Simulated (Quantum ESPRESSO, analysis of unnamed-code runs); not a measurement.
# SiC (F-43m):H_C (0), modes by finite differences (Quantum ESPRESSO), part 2 of 2

Aim: the highest vibrational modes at H_C in SiC (F-43m), charge 0, from forces under small displacements. Model: a cell of 54 host atoms with 1 C taken out and 1 H put in.

Quantum ESPRESSO 7.5; Quantum ESPRESSO plane-wave DFT, PBE, PseudoDojo 0.4.1 SR PBE standard potentials; relaxation and finite-displacement force constants of a defect supercell.

So far: The structure; Relaxation.

### 2. Relaxation (continued)

Level of this step: Quantum ESPRESSO plane-wave DFT, PBE, PseudoDojo 0.4.1 SR PBE standard potentials; relaxation of all atoms of a defect supercell at fixed charge in a uniform background (Quantum ESPRESSO).

Relaxation path (22 of 42):

```tsv
step	energy less that of the first step (eV)
0	0.0000
2	-0.4710
4	-0.6273
6	-0.8814
8	-1.1780
10	-1.2768
12	-1.7843
14	-2.0018
16	-2.0274
18	-2.0400
20	-2.0502
21	-2.0526
23	-2.0542
25	-2.0549
27	-2.0554
29	-2.0558
31	-2.0562
33	-2.0570
35	-2.0578
37	-2.0586
39	-2.0590
41	-2.0591
```

The atoms that moved most (Å):

```tsv
atom	dx	dy	dz	length
Si45	-0.384	0.401	0.358	0.661
Si27	-0.278	-0.317	-0.287	0.510
H28	0.327	0.175	-0.158	0.403
Si33	0.158	-0.136	0.133	0.247
Si3	0.069	-0.095	0.101	0.155
Si29	0.092	0.073	-0.070	0.137
Si7	0.071	0.079	-0.016	0.108
Si9	-0.091	-0.042	-0.007	0.100
```

From the first step to the last the energy fell by 2.059 eV, and the largest move was 0.66 Å (Si45).

### 3. Displaced atoms

Forces at +u and −u give one row of force constants by a central difference; the threshold is tighter, since small differences of forces are read.

4 atoms, the light atom and those nearest to it (Si27, H28, Si29 and Si33) are moved by ±0.015 Å along x, y and z, one at a time: 24 runs. The first:

pw.in

```
&CONTROL
  calculation = 'scf'
  prefix = 'pwscf'
  outdir = './tmp'
  pseudo_dir = './pseudo'
  tprnfor = .true.
  disk_io = 'low'
/
&SYSTEM
  ibrav = 0
  nat = 54
  ntyp = 3
  ecutwfc = 82
  nbnd = 115
  occupations = 'smearing'
  smearing = 'fd'
  degauss = 0.00073499
  nspin = 2
  starting_magnetization(1) = 0.125
  starting_magnetization(2) = 0.125
  starting_magnetization(3) = 0.5
  tot_magnetization = 1
  nosym = .true.
/
&ELECTRONS
  conv_thr = 1d-09
  electron_maxstep = 100
  mixing_beta = 0.3
  startingpot = 'file'
  startingwfc = 'file'
/
ATOMIC_SPECIES
Si    28.0850 Si.upf
C     12.0110 C.upf
H      1.0080 H.upf
CELL_PARAMETERS angstrom
   0.0000000000    6.5692129837    6.5692129837
   6.5692129837    0.0000000000    6.5692129837
   6.5692129837    6.5692129837    0.0000000000
ATOMIC_POSITIONS crystal
Si     0.0016520701   -0.0010764994   -0.0014646217
C      0.0874973819    0.0807008277    0.0787163289
[... 24 atom lines left out ...]
Si     0.3088996995    0.3130810955    0.3130350875
H      0.3936632735    0.4153207365    0.4671143502
Si     0.3255040622    0.3304539385    0.6830665308
[... 2 atom lines left out ...]
C      0.4179746565    0.7470312970    0.0833967280
Si     0.3210597345    0.6953947969    0.3257034040
[... 11 atom lines left out ...]
Si     0.7532250643    0.3040918309    0.3043569464
[... 8 atom lines left out ...]
C      0.7488488883    0.7502323864    0.7500444701
K_POINTS gamma
```

Run with:

```
$ OMP_NUM_THREADS=1 mpirun -n 4 pw.x -in pw.in > pw.out
```

The log of the run:

```text
[shortened: banners, details of potentials and solvers, and blank lines are left out]
[banner, memory and clock lines left out]
     gamma-point specific algorithms are used
     bravais-lattice index     =            0
     lattice parameter (alat)  =      17.5561  a.u.
     unit-cell volume          =    3826.1908 (a.u.)^3
     number of atoms/cell      =           54
     number of atomic types    =            3
     number of electrons       =       213.00 (up: 107.00, down: 106.00)
     number of Kohn-Sham states=          115
     kinetic-energy cutoff     =      82.0000  Ry
     charge density cutoff     =     328.0000  Ry
     scf convergence threshold =      1.0E-09
     mixing beta               =       0.3000
     number of iterations used =            8  plain     mixing
     Exchange-correlation= PBE
                           (   1   4   3   4   0   0   0)
     crystal axes: (cart. coord. in units of alat)
               a(1) = (   0.000000   0.707107   0.707107 )
[...]
total energy              =    -542.43796118 Ry
     estimated scf accuracy    <       0.00266611 Ry
     total magnetization       =     1.00 Bohr mag/cell
[...]
iteration # 10     ecut=    82.00 Ry     beta= 0.30
[...]
k = 0.0000 0.0000 0.0000 ( 23928 PWs)   bands (ev):
    -6.1132  -4.3091  -4.2724  -4.1634  -4.1251  -4.0813  -4.0480  -3.9791
[...]
k = 0.0000 0.0000 0.0000 ( 23928 PWs)   bands (ev):
    -6.0841  -4.2899  -4.1948  -4.1399  -4.1010  -4.0714  -4.0317  -3.9648
[...]
the spin up/dw Fermi energies are    11.0177   10.8679 ev
!    total energy              =    -542.43832686 Ry
     estimated scf accuracy    <          3.9E-10 Ry
[...]
total magnetization       =     1.00 Bohr mag/cell
     absolute magnetization    =     1.14 Bohr mag/cell
     convergence has been achieved in  10 iterations
     Forces acting on atoms (cartesian axes, Ry/au):
     atom    1 type  1   force =     0.00013182   -0.00001414   -0.00018562
[...]
Total force =     0.017846     Total SCF correction =     0.000024
```

Force on H28 when it is itself moved (eV/Å):

```tsv
move	Fx	Fy	Fz
−x	0.0429	0.0194	-0.0234
+x	-0.0667	-0.0211	0.0252
−y	0.0080	0.0372	-0.0044
+y	-0.0325	-0.0388	0.0068
−z	-0.0366	-0.0068	0.0443
+z	0.0120	0.0044	-0.0422
```

### 4. The modes

The force constants among the moved atoms are symmetrised, corrected on the diagonal by the sum over all atoms, weighted by the masses and diagonalised.

Frequencies (cm⁻¹): 218, 278, 385, 471, 501, 511, 535, 536, 549, 619, 795, 1232.

The highest, neighbours within 1.3 cm⁻¹ together:

```tsv
mode (cm⁻¹)	modes	mostly on	share
1232	1	H28	0.98
795	1	H28	0.98
619	1	H28	0.77
549	1	Si27	0.92
536	1	Si33	0.91
535	1	Si27	0.94
511	1	Si33	0.87
501	1	Si29	0.94
```

With one mass changed (modes that lie mostly on that atom and can be followed):

```tsv
atom	new mass (u)	mode (cm⁻¹)	with the new mass (cm⁻¹)	old over new
H28	2.014	1232	882	1.396
H28	2.014	795	580	1.371
```

### 5. Summary of results

```
atoms displaced      : 4
highest modes        : 1232, 795, 619, 549 cm⁻¹
highest mode lies on : H28, share 0.98
```

**Reading.** The highest mode lies at 1232 cm⁻¹, with a share of 0.98 on H28. In the relaxed cell the nearest neighbours of H28 are Si29 at 1.64 Å, Si33 at 2.16 Å and Si27 at 2.62 Å. Whether the electrons beyond those of H⁺ bind to the hydrogen or fill the cell's lowest conduction state wasn't tested here. A mass of 2.01 u on H28 moves the 1232 cm⁻¹ mode to 882 cm⁻¹, a ratio of 1.396 against 1.414 for the atom alone on a fixed wall. The host's spectrum isn't part of this session; modes inside it are discrete here only because the other atoms are held. Limits: harmonic modes at zero temperature, one cell at the zone centre, and PBE's own bond lengths, which move frequencies by a few per cent; hydrogen in a bridge or a short hydrogen bond is strongly anharmonic, and modes on the outer displaced atoms depend on the cut.

[Logs are printed without paths, hosts, clocks, repeated set-up lines and the standing remarks that a program may print on its own settings, such as how far it seeks lower states.]

[Hosts, paths, dates, database ids (printed as entryN), source tags and the programs' standing remarks are cut or masked in the printed files.]
